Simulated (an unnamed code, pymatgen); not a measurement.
# Indexing a powder pattern

The list is the powder pattern of one crystalline phase, taken with neutrons of λ = 1.225 Å. Its formula is YFeRu.

Calculated pattern (pymatgen): kinematic powder neutron diffraction, constant wavelength, bound coherent scattering lengths of natural elements, Lorentz factor 1/(sin² θ cos θ), nuclear scattering alone, isotropic B of 0.53 Å² (Ru), 0.57 Å² (Y) and 0.74 Å² (Fe). Listed are the 25 strongest lines between 10° and 55°, the first 20.

2θ in degrees (relative intensity): 16.187 (14), 26.314 (17), 27.007 (38), 27.479 (4.5), 31.303 (75), 31.736 (51), 31.986 (36), 32.055 (100), 32.708 (59), 33.671 (55), 38.413 (12), 38.718 (5.8), 41.139 (2.0), 42.468 (3.8), 46.867 (13), 47.420 (3.2), 48.132 (10), 48.294 (12), 49.967 (21), 50.187 (41)

Find the lattice, the cell and the symmetry.

A cell with orthorhombic axes accounts for every line: 1/d² = h²/a² + k²/b² + l²/c². Least squares over the listed lines gives 1/a² = 0.037592, 1/b² = 0.034527 and 1/c² = 0.018306 Å⁻².

| 2θ (°) | 1/d² obs | hkl | 1/d² calc |
| --- | --- | --- | --- |
| 16.187 | 0.05284 | 011 | 0.05283 |
| 26.314 | 0.13810 | 020 | 0.13811 |
| 27.007 | 0.14534 | 112 | 0.14534 |
| 27.479 | 0.15036 | 200 | 0.15037 |
| 31.303 | 0.19401 | 121 | 0.19401 |
| 31.736 | 0.19928 | 013 | 0.19928 |
| 31.986 | 0.20235 | 103 | 0.20234 |
| 32.055 | 0.20320 | 211 | 0.20320 |
| 32.708 | 0.21133 | 022 | 0.21133 |
| 33.671 | 0.22359 | 202 | 0.22359 |
| 38.413 | 0.28848 | 220 | 0.28847 |
| 38.718 | 0.29290 | 004 | 0.29289 |
| 41.139 | 0.32904 | 031 | 0.32905 |
| 42.468 | 0.34965 | 213 | 0.34965 |
| 46.867 | 0.42157 | 132 | 0.42156 |
| 47.420 | 0.43100 | 024 | 0.43100 |
| 48.132 | 0.44326 | 204 | 0.44326 |
| 48.294 | 0.44607 | 312 | 0.44607 |
| 49.967 | 0.47550 | 033 | 0.47550 |
| 50.187 | 0.47942 | 231 | 0.47942 |

Cell: a = 5.1577 Å, b = 5.3817 Å, c = 7.3910 Å; volume 205.2 Å³. The axes may be named in another order, which changes the symbols below.

All indices obey h+k+l=2n, so the lattice is body-centred (I). Further conditions: hk0: k=2n (conditions on zones mark glide planes, those on rows screw axes). Absences alone leave I2mb, Im2a, Imma and Immb; intensities must choose among them.

In the model, 4 formula units of YFeRu fill the cell, 17.1 Å³ a site, density 7.96 g/cm³.

Structure used (YFeRu, Imma (no. 74)):

| site | atom | x | y | z |
| --- | --- | --- | --- | --- |
| 4b | Ru | 0 | 0 | 1/2 |
| 4e | Y | 1/2 | 1/4 | 5/8 |
| 4c | Fe | 1/4 | 1/4 | 1/4 |

A made-up structure: cell and coordinates come from a PBE relaxation of a made-up starting structure.

Wall times of the underlying runs (YFeRu), all on 4 threads of Arm Neoverse V1, shared host:

| program | run | level | atoms | k-mesh | cutoff | wall time |
| --- | --- | --- | --- | --- | --- | --- |
| pymatgen | neutron powder pattern | – | – | – | – | 1.5 s |
| unnamed code | cell relaxation | PBE, spin-polarised | 6 | 7×7×7 | 420 eV | 2 min |

[A formula made up here can match a known compound.]
